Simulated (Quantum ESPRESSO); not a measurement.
## CrCuO2: which magnetic order is lowest

Aim: find out which collinear order of CrCuO2 costs least.

Method: PBE with U = 3.5 eV on Cr d and U = 6 eV on Cu d (ortho-atomic projectors); plane waves with GBRV 1.5 PBE potentials, no spin-orbit coupling, in Quantum ESPRESSO 7.5.

## Step 1: The structure

Symmetry: R-3m, No. 166, trigonal system. Conventional cell: a = 2.973 Å, b = 2.973 Å, c = 17.100 Å, α = 90.00°, β = 90.00°, γ = 120.00°. Nearest to Cr lie 6 O at 1.99 Å. Cu has 2 O at 1.85 Å nearest. Nearest to O lie 1 Cu at 1.85 Å and 3 Cr at 1.99 Å. Farther neighbours and most contacts between anions are not listed.

Coordinates:

```cif
data_structure
_symmetry_space_group_name_H-M 'P 1'
_symmetry_Int_Tables_number 1
_cell_length_a 5.9529
_cell_length_b 5.9529
_cell_length_c 5.9529
_cell_angle_alpha 28.925
_cell_angle_beta 28.925
_cell_angle_gamma 28.925
_cell_volume 43.64
loop_
_atom_site_label
_atom_site_type_symbol
_atom_site_fract_x
_atom_site_fract_y
_atom_site_fract_z
_atom_site_occupancy
Cr1 Cr 0.50000 0.50000 0.50000 1
Cu2 Cu 0.00000 0.00000 0.00000 1
O3 O 0.10792 0.10792 0.10792 1
O4 O 0.89208 0.89208 0.89208 1
```

The cell comes from the Crystallography Open Database.

## Step 2: Run 1 (ferro ++)

The signs are those of the starting moments on the seeded atoms, the atoms that are given a moment.

File pw.in:

```
&CONTROL
  calculation = 'scf'
  prefix = 'pwscf'
  outdir = './tmp'
  pseudo_dir = './pseudo'
  disk_io = 'nowf'
/
&SYSTEM
  ibrav = 0
  celldm(1) = 8
  nat = 4
  ntyp = 3
  ecutwfc = 40
  ecutrho = 280
  nbnd = 33
  occupations = 'smearing'
  smearing = 'fd'
  degauss = 0.00734986
  nspin = 2
  starting_magnetization(1) = 0.2143
  starting_magnetization(2) = 0.0526
  starting_magnetization(3) = 0
/
&ELECTRONS
  conv_thr = 8d-09
  electron_maxstep = 150
  mixing_beta = 0.3
/
ATOMIC_SPECIES
Cr     51.9961 cr_pbe_v1.5.uspp.F.UPF
Cu     63.5460 cu_pbe_v1.2.uspp.F.UPF
O      15.9990 o_pbe_v1.2.uspp.F.UPF
CELL_PARAMETERS alat
   0.3511819786851    0.2027550099274    1.3464298637959
  -0.3511819786851    0.2027550099274    1.3464298637959
   0.0000000000000   -0.4055100198548    1.3464298637959
ATOMIC_POSITIONS crystal
Cr      0.5000000000    0.5000000000    0.5000000000
Cu      0.0000000000    0.0000000000    0.0000000000
O       0.1079200000    0.1079200000    0.1079200000
O       0.8920800000    0.8920800000    0.8920800000
K_POINTS automatic
10 10 10 0 0 0
HUBBARD {ortho-atomic}
U Cr-3d 3.5000
U Cu-3d 6.0000
```

On the command line:

```console
OMP_NUM_THREADS=1 mpirun -n 4 pw.x -nk 4 -in pw.in > pw.out
```

Log:

```text
Program PWSCF v.7.5 starts

     Message from routine setup:
     using ibrav=0 with symmetry is DISCOURAGED, use correct ibrav instead

     K-points division:     npool     =       4
     Subspace diagonalization in iterative solution of the eigenvalue problem:

     G-vector sticks info
     --------------------
     sticks:   dense  smooth     PW     G-vecs:    dense   smooth      PW
     Sum        1353     781    275                23211    10069    2077

     Using Slab Decomposition

     bravais-lattice index     =            0
     lattice parameter (alat)  =       8.0000  a.u.
     unit-cell volume          =     294.5159 (a.u.)^3
     number of atoms/cell      =            4
     number of atomic types    =            3
     number of electrons       =        45.00
     number of Kohn-Sham states=           33
     kinetic-energy cutoff     =      40.0000  Ry
     charge density cutoff     =     280.0000  Ry
     scf convergence threshold =      8.0E-09
     mixing beta               =       0.3000
     number of iterations used =            8  plain     mixing
     Exchange-correlation= SLA  PW   PBE  PBE
                           (   1   4   3   4   0   0   0)
     Hubbard projectors: ortho-atomic
     Hubbard parameters of DFT+U (Dudarev formulation) in eV:
     U(Cr-3d) =  3.5000
     U(Cu-3d) =  6.0000

     Internal variables: lda_plus_u =T, lda_plus_u_kind = 0

     Internal variables: orbital_resolved =F, hub_pot_fix =F, apply_U = F

     celldm(1)=   8.000000  celldm(2)=   0.000000  celldm(3)=   0.000000
     celldm(4)=   0.000000  celldm(5)=   0.000000  celldm(6)=   0.000000

     crystal axes: (cart. coord. in units of alat)
               a(1) = (   0.351182   0.202755   1.346430 )
               a(2) = (  -0.351182   0.202755   1.346430 )
               a(3) = (   0.000000  -0.405510   1.346430 )

     reciprocal axes: (cart. coord. in units 2 pi/alat)
               b(1) = (  1.423763  0.822010  0.247568 )
               b(2) = ( -1.423763  0.822010  0.247568 )
               b(3) = (  0.000000 -1.644020  0.247568 )

     PseudoPot. # 1 for Cr read from file:
     cr_pbe_v1.5.uspp.F.UPF
     Pseudo is Ultrasoft + core correction, Zval = 14.0
     Generated by new atomic code, or converted to UPF format
     Using radial grid of  857 points,  6 beta functions with:
                l(1) =   0
                l(2) =   0
                l(3) =   1
                l(4) =   1
                l(5) =   2
                l(6) =   2
     Q(r) pseudized with  8 coefficients,  rinner =    0.950   0.950   0.950
                                                       0.950   0.950

     PseudoPot. # 2 for Cu read from file:
     cu_pbe_v1.2.uspp.F.UPF
     Pseudo is Ultrasoft + core correction, Zval = 19.0
     Generated by new atomic code, or converted to UPF format
     Using radial grid of  867 points,  6 beta functions with:
                l(1) =   0
                l(2) =   0
                l(3) =   1
                l(4) =   1
                l(5) =   2
                l(6) =   2
     Q(r) pseudized with  8 coefficients,  rinner =    1.150   1.150   1.150
                                                       1.150   1.150

     PseudoPot. # 3 for O  read from file:
     o_pbe_v1.2.uspp.F.UPF
     Pseudo is Ultrasoft + core correction, Zval =  6.0
     Generated by new atomic code, or converted to UPF format
     Using radial grid of  737 points,  5 beta functions with:
                l(1) =   0
                l(2) =   0
                l(3) =   1
                l(4) =   1
                l(5) =   2
     Q(r) pseudized with  8 coefficients,  rinner =    0.900   0.900   0.900
                                                       0.900   0.900

     atomic species   valence    mass     pseudopotential
     Cr               14.00    51.99610     Cr( 1.00)
     Cu               19.00    63.54600     Cu( 1.00)
     O                 6.00    15.99900     O ( 1.00)

     Starting magnetic structure
     atomic species   magnetization
     Cr              0.214
     Cu              0.053
     O               0.000

     12 Sym. Ops., with inversion, found

   Cartesian axes

     site n.     atom                  positions (alat units)
         1        Cr     tau(   1) = (   0.0000000   0.0000000   2.0196448  )
         2        Cu     tau(   2) = (   0.0000000   0.0000000   0.0000000  )
         3        O      tau(   3) = (   0.0000000  -0.0000000   0.4359201  )
         4        O      tau(   4) = (   0.0000000   0.0000000   3.6033695  )

     number of k points=   116  Fermi-Dirac smearing, width (Ry)=  0.0073

     Number of k-points >= 100: set verbosity='high' to print them.

     Dense  grid:    23211 G-vectors     FFT dimensions: (  60,  60,  60)

     Smooth grid:    10069 G-vectors     FFT dimensions: (  45,  45,  45)

     Check: negative core charge=   -0.000006
     Generating pointlists ...
     new r_m :   0.1938 (alat units)  1.5505 (a.u.) for type    1
     new r_m :   0.1798 (alat units)  1.4385 (a.u.) for type    2
     new r_m :   0.1798 (alat units)  1.4385 (a.u.) for type    3

     Initial potential from superposition of free atoms

     starting charge      43.0000, renormalised to      45.0000

     negative rho (up, down):  8.688E-04 5.583E-04

     STARTING HUBBARD OCCUPATIONS:

     =================== HUBBARD OCCUPATIONS ===================
     ------------------------ ATOM    1 ------------------------
     Tr[ns(  1)] (up, down, total) =   3.40000  0.00000  3.40000
     Atomic magnetic moment for atom   1 =   3.40000
     [... lines left out ...]
     ------------------------ ATOM    2 ------------------------
     Tr[ns(  2)] (up, down, total) =   5.00000  3.00000  8.00000
     Atomic magnetic moment for atom   2 =   2.00000
     [... lines left out ...]
     Number of occupied Hubbard levels =   11.4000

     Atomic wfc used for Hubbard projectors are orthogonalized

     Starting wfcs are   31 randomized atomic wfcs +    2 random wfcs

     Self-consistent Calculation

     iteration #  1     ecut=    40.00 Ry     beta= 0.30
     Davidson diagonalization with overlap
     ethr =  1.00E-02,  avg # of iterations =  5.4

     =================== HUBBARD OCCUPATIONS ===================
     ------------------------ ATOM    1 ------------------------
     Tr[ns(  1)] (up, down, total) =   3.39686  0.34558  3.74244
     Atomic magnetic moment for atom   1 =   3.05128
     [... lines left out ...]
     ------------------------ ATOM    2 ------------------------
     Tr[ns(  2)] (up, down, total) =   4.57002  3.33182  7.90184
     Atomic magnetic moment for atom   2 =   1.23819
     [... lines left out ...]
     Number of occupied Hubbard levels =   11.6443

     negative rho (up, down):  3.735E-04 1.295E-03

     total energy              =    -642.12777277 Ry
     estimated scf accuracy    <       4.82214366 Ry

     total magnetization       =     4.18 Bohr mag/cell
     absolute magnetization    =     4.49 Bohr mag/cell

     iteration #  2     ecut=    40.00 Ry     beta= 0.30
     Davidson diagonalization with overlap
     ethr =  1.00E-02,  avg # of iterations =  2.5

     negative rho (up, down):  1.495E-04 1.609E-03

     total energy              =    -643.56046555 Ry
     estimated scf accuracy    <       1.96905599 Ry

     total magnetization       =     3.00 Bohr mag/cell
     absolute magnetization    =     3.20 Bohr mag/cell

     iteration #  3     ecut=    40.00 Ry     beta= 0.30
     Davidson diagonalization with overlap
     ethr =  4.38E-03,  avg # of iterations =  1.2

     negative rho (up, down):  7.606E-05 2.156E-03

     total energy              =    -643.69547118 Ry
     estimated scf accuracy    <       0.30622029 Ry

     total magnetization       =     3.00 Bohr mag/cell
     absolute magnetization    =     3.45 Bohr mag/cell

     [... further iterations left out ...]

     iteration # 12     ecut=    40.00 Ry     beta= 0.30
     Davidson diagonalization with overlap
     ethr =  3.41E-08,  avg # of iterations =  2.2

     negative rho (up, down):  0.000E+00 4.299E-03

     total energy              =    -643.76832711 Ry
     estimated scf accuracy    <       0.00000195 Ry

     total magnetization       =     3.00 Bohr mag/cell
     absolute magnetization    =     3.18 Bohr mag/cell

     iteration # 13     ecut=    40.00 Ry     beta= 0.30
     Davidson diagonalization with overlap
     ethr =  4.34E-09,  avg # of iterations =  1.7

     negative rho (up, down):  0.000E+00 4.300E-03

     total energy              =    -643.76832754 Ry
     estimated scf accuracy    <       0.00000012 Ry

     total magnetization       =     3.00 Bohr mag/cell
     absolute magnetization    =     3.18 Bohr mag/cell

     iteration # 14     ecut=    40.00 Ry     beta= 0.30
     Davidson diagonalization with overlap
     ethr =  2.69E-10,  avg # of iterations =  2.8

     negative rho (up, down):  0.000E+00 4.300E-03

     total energy              =    -643.76832759 Ry
     estimated scf accuracy    <       0.00000023 Ry

     total magnetization       =     3.00 Bohr mag/cell
     absolute magnetization    =     3.18 Bohr mag/cell

     iteration # 15     ecut=    40.00 Ry     beta= 0.30
     Davidson diagonalization with overlap
     ethr =  2.69E-10,  avg # of iterations =  2.1

     negative rho (up, down):  0.000E+00 4.300E-03

     Magnetic moment per site  (integrated on atomic sphere of radius R)
     atom   1 (R=0.194)  charge= 10.9170  magn=  2.5025
     atom   2 (R=0.180)  charge= 16.2910  magn= -0.0009
     atom   3 (R=0.180)  charge=  5.1699  magn= -0.0297
     atom   4 (R=0.180)  charge=  5.1699  magn= -0.0297

     End of self-consistent calculation

     =================== HUBBARD OCCUPATIONS ===================
     ------------------------ ATOM    1 ------------------------
     Tr[ns(  1)] (up, down, total) =   3.58552  0.55349  4.13900
     Atomic magnetic moment for atom   1 =   3.03203
     [... lines left out ...]
     ------------------------ ATOM    2 ------------------------
     Tr[ns(  2)] (up, down, total) =   4.75690  4.76201  9.51891
     Atomic magnetic moment for atom   2 =  -0.00512
     [... lines left out ...]
     Number of occupied Hubbard levels =   13.6579

     Number of k-points >= 100: set verbosity='high' to print the bands.

     the Fermi energy is    11.9104 ev

!    total energy              =    -643.76832766 Ry
     estimated scf accuracy    <          1.3E-09 Ry
     smearing contrib. (-TS)   =      -0.00000038 Ry
     internal energy E=F+TS    =    -643.76832729 Ry

     The total energy is F=E-TS. E is the sum of the following terms:
     one-electron contribution =    -417.83117672 Ry
     hartree contribution      =     232.64662984 Ry
     xc contribution           =     -76.20720322 Ry
     ewald contribution        =    -382.59061363 Ry
     Hubbard energy            =       0.21403644 Ry

     total magnetization       =     3.00 Bohr mag/cell
     absolute magnetization    =     3.18 Bohr mag/cell

     convergence has been achieved in  15 iterations

=------------------------------------------------------------------------------=
   JOB DONE.
=------------------------------------------------------------------------------=
```

Elapsed: 6 min, on 4 MPI ranks of Arm Neoverse N1, shared host; peak memory 0.67 GiB.

Spin moment in the atom's sphere by atom:

```
atom  spin moment in the atom's sphere (μB)
 Cr1                                   2.50
 Cu2                                   0.00
  O3                                  -0.03
  O4                                  -0.03
```

Numbers from this step:

* smearing term TS: 5.13e-6 eV
* magnetization: 3 μB
* absolute magnetization: 3.177 μB
* final state: ferromagnetic

The typed signs were not kept.

Spin density in the ac plane of the conventional cell at fractional y = 0.000, with atoms of Cr and Cu and O within 0.2 Å of it.

Values in e/Å³, 24 rows by 14 columns, each cell a mean:
```
0.0 0.0 0.0 0.0 0.0 0.0 0.0 0.0 0.0 0.0 0.0 0.0 0.0 0.0
0.0 0.0 0.0 0.0 0.0 0.0 0.0 0.0 0.0 0.0 0.0 0.0 0.0 0.0
0.0 0.0 0.0 0.0 0.0 0.0 0.0 0.0 0.0 0.0 0.0 0.0 0.0 0.0
0.0 0.0 0.0 0.0 0.1 0.1 0.2 0.2 0.2 0.1 0.1 0.0 0.0 0.0
0.0 0.0 0.0 0.0 0.1 0.1 0.1 0.1 0.1 0.1 0.1 0.0 0.0 0.0
0.0 0.0 0.0 0.0 0.0 0.0 0.0 0.0 0.0 0.0 0.0 0.0 0.0 0.0
0.0 0.0 0.0 0.0 0.0 0.0 0.0 0.0 0.0 0.0 0.0 0.0 0.0 0.0
0.0 0.0 0.0 0.0 0.0 0.0 0.0 0.0 0.0 0.0 0.0 0.0 0.0 0.0
0.0 0.0 0.0 0.0 0.0 0.0 0.0 0.0 0.0 0.0 0.0 0.0 0.0 0.0
0.0 0.0 0.0 0.0 0.0 0.0 0.0 0.0 0.0 0.0 0.0 0.0 0.0 0.0
0.3 0.2 0.1 0.1 0.0 0.0 0.0 0.0 0.0 0.0 0.0 0.1 0.1 0.3
3.1 2.4 1.3 0.5 0.2 0.1 0.0 0.0 0.0 0.1 0.2 0.6 1.5 2.6
2.5 1.7 0.8 0.3 0.1 0.0 0.0 0.0 0.0 0.1 0.2 0.4 0.9 1.9
0.1 0.1 0.1 0.0 0.0 0.0 0.0 0.0 0.0 0.0 0.0 0.0 0.1 0.1
0.0 0.0 0.0 0.0 0.0 0.0 0.0 0.0 0.0 0.0 0.0 0.0 0.0 0.0
0.0 0.0 0.0 0.0 0.0 0.0 0.0 0.0 0.0 0.0 0.0 0.0 0.0 0.0
0.0 0.0 0.0 0.0 0.0 0.0 0.0 0.0 0.0 0.0 0.0 0.0 0.0 0.0
0.0 0.0 0.0 0.0 0.0 0.0 0.0 0.0 0.0 0.0 0.0 0.0 0.0 0.0
0.0 0.0 0.0 0.0 0.0 0.0 0.0 0.0 0.0 0.0 0.0 0.0 0.0 0.0
0.0 0.0 0.0 0.0 0.1 0.1 0.1 0.1 0.1 0.1 0.1 0.0 0.0 0.0
0.0 0.0 0.0 0.0 0.0 0.1 0.2 0.2 0.2 0.1 0.0 0.0 0.0 0.0
0.0 0.0 0.0 0.0 0.0 0.0 0.0 0.0 0.0 0.0 0.0 0.0 0.0 0.0
0.0 0.0 0.0 0.0 0.0 0.0 0.0 0.0 0.0 0.0 0.0 0.0 0.0 0.0
0.0 0.0 0.0 0.0 0.0 0.0 0.0 0.0 0.0 0.0 0.0 0.0 0.0 0.0
```
Columns run along a (3.0 Å), rows up along c (17.1 Å), edges of the conventional cell, whose origin can differ from the input's. Atoms in or near the plane, at fractional coordinates: Cr at (0.00, 0.50), Cu at (0.00, 0.00), O at (0.00, 0.11), O at (0.00, 0.89).

Valence density in the ac plane of the conventional cell at fractional y = 0.000, with atoms of Cr and Cu and O within 0.2 Å of it. It is the smooth field of the valence electrons, not physical close to the nuclei.

Ten steps, logarithmic in the rise over the least value, from '_' (0 e/Å³) to '@' (40 e/Å³), each cell a mean:
```
%%##++::..__________..--++##
----::..____________....::--
**++==--..________..::--++++
----::..................::--
________............________
__________..........________
____________________________
__________..........________
____________......__________
____________________________
............................
**##**--............::==**##
****++--..............--++**
__________..........________
____________________________
__________..........________
____________......__________
____________________________
__________..........________
________............________
====--::..............::--==
++++==--..__________..--==++
--::::..______________..::::
@@%%**--..__________..==##@@
```
Columns run along a (3.0 Å), rows up along c (17.1 Å), edges of the conventional cell, whose origin can differ from the input's. Atoms in or near the plane, at fractional coordinates: Cr at (0.00, 0.50), Cu at (0.00, 0.00), O at (0.00, 0.11), O at (0.00, 0.89).

## Step 3: Run 2 (antiferro q=(0,0,1/2) +−+−)

This order needs a doubled cell of 8 atoms. The wavevector q is in fractions of the reciprocal vectors of the crystal's primitive cell, as the cells of these inputs are built from it; moments change sign between cells as cos(2π q·R).

File pw.in:

```
&CONTROL
  calculation = 'scf'
  prefix = 'pwscf'
  outdir = './tmp'
  pseudo_dir = './pseudo'
  disk_io = 'nowf'
/
&SYSTEM
  ibrav = 0
  celldm(1) = 8
  nat = 8
  ntyp = 5
  ecutwfc = 40
  ecutrho = 280
  nbnd = 58
  occupations = 'smearing'
  smearing = 'fd'
  degauss = 0.00734986
  nspin = 2
  starting_magnetization(1) = 0.2143
  starting_magnetization(2) = -0.2143
  starting_magnetization(3) = 0.0526
  starting_magnetization(4) = -0.0526
  starting_magnetization(5) = 0
/
&ELECTRONS
  conv_thr = 1.6d-08
  electron_maxstep = 150
  mixing_beta = 0.3
/
ATOMIC_SPECIES
Cr1    51.9961 cr_pbe_v1.5.uspp.F.UPF
Cr2    51.9961 cr_pbe_v1.5.uspp.F.UPF
Cu1    63.5460 cu_pbe_v1.2.uspp.F.UPF
Cu2    63.5460 cu_pbe_v1.2.uspp.F.UPF
O      15.9990 o_pbe_v1.2.uspp.F.UPF
CELL_PARAMETERS alat
   0.3511819786851    0.2027550099274    1.3464298637959
  -0.3511819786851    0.2027550099274    1.3464298637959
   0.0000000000000   -0.8110200397097    2.6928597275917
ATOMIC_POSITIONS crystal
Cr1     0.5000000000    0.5000000000    0.2500000000
Cr2     0.5000000000    0.5000000000    0.7500000000
Cu1     0.0000000000    0.0000000000    0.0000000000
Cu2     0.0000000000    0.0000000000    0.5000000000
O       0.1079200000    0.1079200000    0.0539600000
O       0.1079200000    0.1079200000    0.5539600000
O       0.8920800000    0.8920800000    0.4460400000
O       0.8920800000    0.8920800000    0.9460400000
K_POINTS automatic
10 10 5 0 0 0
HUBBARD {ortho-atomic}
U Cr1-3d 3.5000
U Cr2-3d 3.5000
U Cu1-3d 6.0000
U Cu2-3d 6.0000
```

Log:

```text
     [... lines left out ...]
Program PWSCF v.7.5 starts
     [... lines left out ...]
     number of atoms/cell      =            8
     [... lines left out ...]
     number of electrons       =        90.00
     number of Kohn-Sham states=           58
     kinetic-energy cutoff     =      40.0000  Ry
     charge density cutoff     =     280.0000  Ry
     scf convergence threshold =      1.6E-08
     [... lines left out ...]
      2 Sym. Ops. (no inversion) found
     [... lines left out ...]
     number of k points=   141  Fermi-Dirac smearing, width (Ry)=  0.0073
     [... lines left out ...]
     iteration # 15     ecut=    40.00 Ry     beta= 0.30
     [... lines left out ...]
[key lines of the parts left out:]
total energy              =   -1287.53708620 Ry
total magnetization       =    -0.00 Bohr mag/cell
```

It took 28 min on 4 MPI ranks; peak memory 1.7 GiB.

Residual by cycle:

cycle, log10 residual and a bar from the least value:
```
        1        2.1 ##############################
        2        1.7 ############################
        3        0.8 #########################
        5       -0.3 #####################
        6       -1.0 ##################
        7       -1.3 ################
        8       -1.5 ################
        9       -2.1 #############
       10       -2.6 ############
       12       -4.0 ######
       13       -4.3 #####
       14       -5.4
```

The run was cut off at its time limit.

After 14 cycles the residual stands at 3.7e-6.

(Continued in part 2 of 2.)

[Logs and program files are shortened in this print: banners, set-up blocks, solver, clock and traceback lines can be left out without a mark of their own.]

[Logs are printed without paths, hosts, clocks, repeated set-up lines and the standing remarks that a program may print on its own settings, such as how far it seeks lower states.]

[Hosts, paths, dates, database ids (printed as entryN), source tags and the programs' standing remarks are cut or masked in the printed files.]

[Where a cell is said to come from a database of computed structures, the database is the Materials Project.]
